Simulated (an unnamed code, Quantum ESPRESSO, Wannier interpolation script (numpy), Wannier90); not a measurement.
# free-standing square Re monolayer, spacing 2.904 A: intrinsic Hall effects, part 3 of 3

How large a transverse current does the Berry curvature of free-standing square Re monolayer, spacing 2.904 A drive, and how does it follow the filling?

unnamed code; PBE, plane waves, spinors with spin–orbit coupling; Wannier interpolation.

So far, Hall conductivity along the spin axis (e²/h): step 4 (Berry-phase sums) -2.50; step 5 (outer window [-5.78, 38.0] eV from the Fermi level, gauge tb …) -2.54.

**6. A changed input**

Level of this step: Wannier interpolation of PBE plane-wave DFT on spinors with spin-orbit coupling, norm-conserving fully relativistic potentials; rigid bands, intrinsic parts; majority spin along the axis (Wannier interpolation script (numpy)).

One choice of the model is changed to see whether the results hang on it: a long subspace iteration.

File berry.in:

```
seed = w
model = projections
fermi_energy = -1.26056
temperature = 300
threads = 2
electrons = 7
moments = -0.000 0.000 0.879
meshes = 55 55 1  120 120 1
reduce_mesh = true
outer_window = -7.04 36.71
frozen_window = -7.04 1.74
spread_steps = 150
start = atomic
l_leaves_out = 2  # p shells of the metals
broadening = 0.1
subspace_iterations = 120
bands_file = bands.tsv
path = 0 0 0  0 0.5 0  0.5 0.5 0  0 0 0
check_window = 1.5
```

The run is started by

```sh
$ python berry.py berry.in
```

Output:

```text
Wannier interpolation of Berry-phase quantities

 bands 142, functions 18, k-points 25 (5 5 1), neighbours 6
 states in the outer window: 113 to 133; frozen: 11 to 14
 subspace: Omega_I = 17.8853 A^2 after 120 iterations; least singular value of the projections 1.04e-01; spread descent 150 steps; share on the trial orbitals 0.9430
 total spread 22.3234 A^2
   n      centre (A)                     spread (A^2)
   1    0.0457    0.2543    7.8166     1.4422
   2    0.3961    0.0076    7.7157     1.2956
   3   -0.2113    0.4155    6.3051     1.3418
   4   -0.3783   -0.4485    6.4803     1.2247
   5    0.4349    0.4360    7.0351     1.2180
   6    0.3606   -0.4388    7.0102     1.2115
[...]
sums are averaged over 16 operations of the point group (8 with time reversal)
 Fermi level of the model for 7 electrons at 300 K: -1.3959 eV (-135 meV from the typed one)

 bands on the path within 1.5 eV of the Fermi level: miss against the run's own, r.m.s. 24.2 meV, largest 141 meV (565 levels)
 model ready after 15 s

 anomalous Hall conductivity at the Fermi level (S/cm)
   mesh            T = 0: yz          zx          xy    |  T: yz          zx          xy       seconds   points summed
   55   55    1          0.0         0.0      -709.0  |         0.0         0.0      -683.6       0.8      3025
  120  120    1          0.0         0.0      -709.0  |         0.0         0.0      -685.6       0.6      2275
 mesh 55 55 1: spin Hall z:xy x:yz y:zx     209.7      28.1      44.0; orbital     997.3    -364.9      71.4; Nernst   0.000   0.000   1.566
 mesh 120 120 1: spin Hall z:xy x:yz y:zx     209.4      28.1      44.3; orbital     996.8    -364.6      71.5; Nernst   0.000   0.000   1.654
 largest part removed by the averaging on the shifted mesh 55 55 1 (noise of model and mesh): ahc 0, shc 3, ohc 8

 at the Fermi level, T = 300 K: states below 6.995, density of states 1.669 /eV a cell
 anomalous Nernst conductivity yz zx xy (A/(m K)):     0.000     0.000     1.654
 plasma energies xx yy zz (eV):    3.597    3.597    0.000
 spin moment of the model (muB):    0.000    0.000    1.322
 orbital moment about the atoms (muB):   0.0000   0.0000   0.0067
 spin Hall conductivity ((hbar/e) S/cm); rows current, columns field
   x         0.0        0.0        0.0
             0.0        0.0       28.1
             0.0      -44.3        0.0
   y         0.0        0.0      -28.1
             0.0        0.0        0.0
            44.3        0.0        0.0
   z         0.0      209.4        0.0
          -209.4        0.0        0.0
             0.0        0.0        0.0
 orbital (atom-centred) Hall conductivity ((hbar/e) S/cm); rows current, columns field
   x         0.0        0.0        0.0
             0.0        0.0     -364.6
             0.0      -71.5        0.0
   y         0.0        0.0      364.6
             0.0        0.0        0.0
            71.5        0.0        0.0
   z         0.0      996.8        0.0
          -996.8        0.0        0.0
             0.0        0.0        0.0
[...]
done after 16 s
```

Elapsed: 17 s, on 2 threads of Arm Neoverse V2, shared host; peak memory 0.27 GiB.

This step gave:

```
gauge-invariant spread                             : 17.89 Å²
miss along the path near the Fermi energy, r.m.s.  : 0.02424 eV
miss along the path near the Fermi energy, largest : 0.1406 eV
total spread                                       : 22.32 Å²
```

On the same mesh the Hall value goes from -2.50 to -2.48 e²/h, a change of 0.73 %, so on this mesh it hardly hangs on this choice. The Nernst value goes from 2.1 to 2.3 nA/K.

**7. A changed input**

One choice of the model is changed to see whether the results hang on it: a narrow outer window.

berry.in: that of step 6 with these lines changed.

```diff
@@ -9,4 +9,4 @@
 reduce_mesh = true
-outer_window = -7.04 36.71
 frozen_window = -7.04 1.74
+subspace_iterations = 15
 spread_steps = 150
@@ -15,3 +15,3 @@
 broadening = 0.1
-subspace_iterations = 120
+outer_window = -7.04 9.12
 bands_file = bands.tsv
```

The run is started by

```sh
$ python berry.py berry.in
```

Output:

```text
Wannier interpolation of Berry-phase quantities

 bands 142, functions 18, k-points 25 (5 5 1), neighbours 6
 states in the outer window: 20 to 24; frozen: 11 to 14
 subspace: Omega_I = 32.5661 A^2 after 15 iterations; least singular value of the projections 1.08e-13; spread descent 150 steps; share on the trial orbitals 0.9491
 total spread 63.4393 A^2
   n      centre (A)                     spread (A^2)
   1    0.0153    0.0022    6.9696     3.3249
   2   -0.1023   -0.0697    6.9678     5.2694
   3   -0.0015    0.0019    7.1178     4.3828
   4    0.0095    0.0576    6.7900     5.9845
   5   -0.5387    0.0230    7.0618     7.5823
   6    0.9471   -0.0974    6.8961     7.9339
[...]
sums are averaged over 16 operations of the point group (8 with time reversal)
 Fermi level of the model for 7 electrons at 300 K: -1.3867 eV (-126 meV from the typed one)

 bands on the path within 1.5 eV of the Fermi level: miss against the run's own, r.m.s. 62.9 meV, largest 311 meV (574 levels)
 model ready after 2 s

 anomalous Hall conductivity at the Fermi level (S/cm)
   mesh            T = 0: yz          zx          xy    |  T: yz          zx          xy       seconds   points summed
   55   55    1          0.0         0.0      -728.1  |         0.0         0.0      -724.2       0.9      3025
  120  120    1          0.0         0.0      -885.4  |         0.0         0.0      -801.7       0.7      2275
 mesh 55 55 1: spin Hall z:xy x:yz y:zx     126.5      23.5      10.1; orbital    1259.2    -256.9     192.0; Nernst   0.000   0.000   1.710
 mesh 120 120 1: spin Hall z:xy x:yz y:zx     163.8      25.8      16.7; orbital    1270.3    -255.2     185.1; Nernst   0.000   0.000   1.856
 largest part removed by the averaging on the shifted mesh 55 55 1 (noise of model and mesh): ahc 2, shc 297, ohc 264

 at the Fermi level, T = 300 K: states below 6.997, density of states 1.956 /eV a cell
 anomalous Nernst conductivity yz zx xy (A/(m K)):     0.000     0.000     1.856
 plasma energies xx yy zz (eV):    3.756    3.756    0.000
 spin moment of the model (muB):    0.000    0.000    1.317
 orbital moment about the atoms (muB):   0.0000   0.0000  -0.0019
 spin Hall conductivity ((hbar/e) S/cm); rows current, columns field
   x         0.0        0.0        0.0
             0.0        0.0       25.8
             0.0      -16.7        0.0
   y         0.0        0.0      -25.8
             0.0        0.0        0.0
            16.7        0.0        0.0
   z         0.0      163.8        0.0
          -163.8        0.0        0.0
             0.0        0.0        0.0
 orbital (atom-centred) Hall conductivity ((hbar/e) S/cm); rows current, columns field
   x         0.0        0.0        0.0
             0.0        0.0     -255.2
             0.0     -185.1        0.0
   y         0.0        0.0      255.2
             0.0        0.0        0.0
           185.1        0.0        0.0
   z         0.0     1270.3        0.0
         -1270.3        0.0        0.0
             0.0        0.0        0.0
[...]
done after 4 s
```

Elapsed: 4.8 s, on 2 threads; peak memory 0.27 GiB.

This step gave:

| Property | Result |
| --- | --- |
| gauge-invariant spread | 32.57 Å² |
| miss along the path near the Fermi energy, r.m.s. | 0.06290 eV |
| miss along the path near the Fermi energy, largest | 0.3110 eV |
| total spread | 63.44 Å² |

The miss along the path goes from 21 to 63 meV r.m.s. That is beyond the limits, so its sums don't count.

**8. By hand**

The log gives -691.0 S/cm for a cell 14.00 Å high. A sheet's conductance is that value times the height: -691.0 S/cm × 14.00×10⁻⁸ cm = -9.673×10⁻⁵ S. One quantum is e²/h = 3.874×10⁻⁵ S, so the sheet carries -2.497 e²/h, whatever the vacuum.

**9. What came out**

| Quantity | Value |
| --- | --- |
| state | ferromagnetic |
| anomalous Hall conductivity at 300 K, σ_xy | -2.497 e²/h |
| anomalous Nernst conductivity at 300 K, α_xy | 2.06 nA/K |
| spin Hall conductivity z:xy (spin:current,field) at 300 K | 0.764 (hbar/e) e²/h |
| Wannier functions | 18, miss along the path 21 meV r.m.s. near the Fermi energy |

What this shows: At 300 K the intrinsic Hall conductivity of the sheet is -2.50 e²/h. The spin Hall conductivity z:xy is 0.764 (hbar/e) e²/h. Within ±1.0 eV this spin Hall component is largest in size, about 2.0, with the Fermi energy shifted by 0.35 eV, and it changes sign in that range; away from zero shift the mesh wasn't checked. Two sets of Wannier functions give Hall values 1.9 % apart on the same mesh. A shift of the Fermi energy by ±0.1 eV moves the largest component between -3.05 and -1.41 e²/h, so doping, disorder or another functional can change it much. Leaving out the off-diagonal position elements (the tight-binding limit) moves the Hall vector by 1.8 %. The curvature on the map reaches about 102 Å². In the results only the spin Hall component with the spin along the moments is given; where spin–orbit splittings are small, it also hangs on the damping of close pairs (0.02 eV here). Only the intrinsic part is computed; wherever there are carriers, scattering adds side-jump and skew parts of either sign. The typed magnetic state was kept; it was not shown to be the lowest, and a real sample may order otherwise. The atoms were not relaxed.

[Logs and program files are shortened in this print: banners, set-up blocks, solver, clock and traceback lines can be left out without a mark of their own.]

[Logs are printed without paths, hosts, clocks, repeated set-up lines and the standing remarks that a program may print on its own settings, such as how far it seeks lower states.]

[Hosts, paths, dates, database ids (printed as entryN), source tags and the programs' standing remarks are cut or masked in the printed files.]

[Where a cell is said to come from a database of computed structures, the database is the Materials Project.]

[Lattice constants of own cells that a recipe calls measured were typed without a cited source.]

[This study's Quantum ESPRESSO runs used version 7.5.]
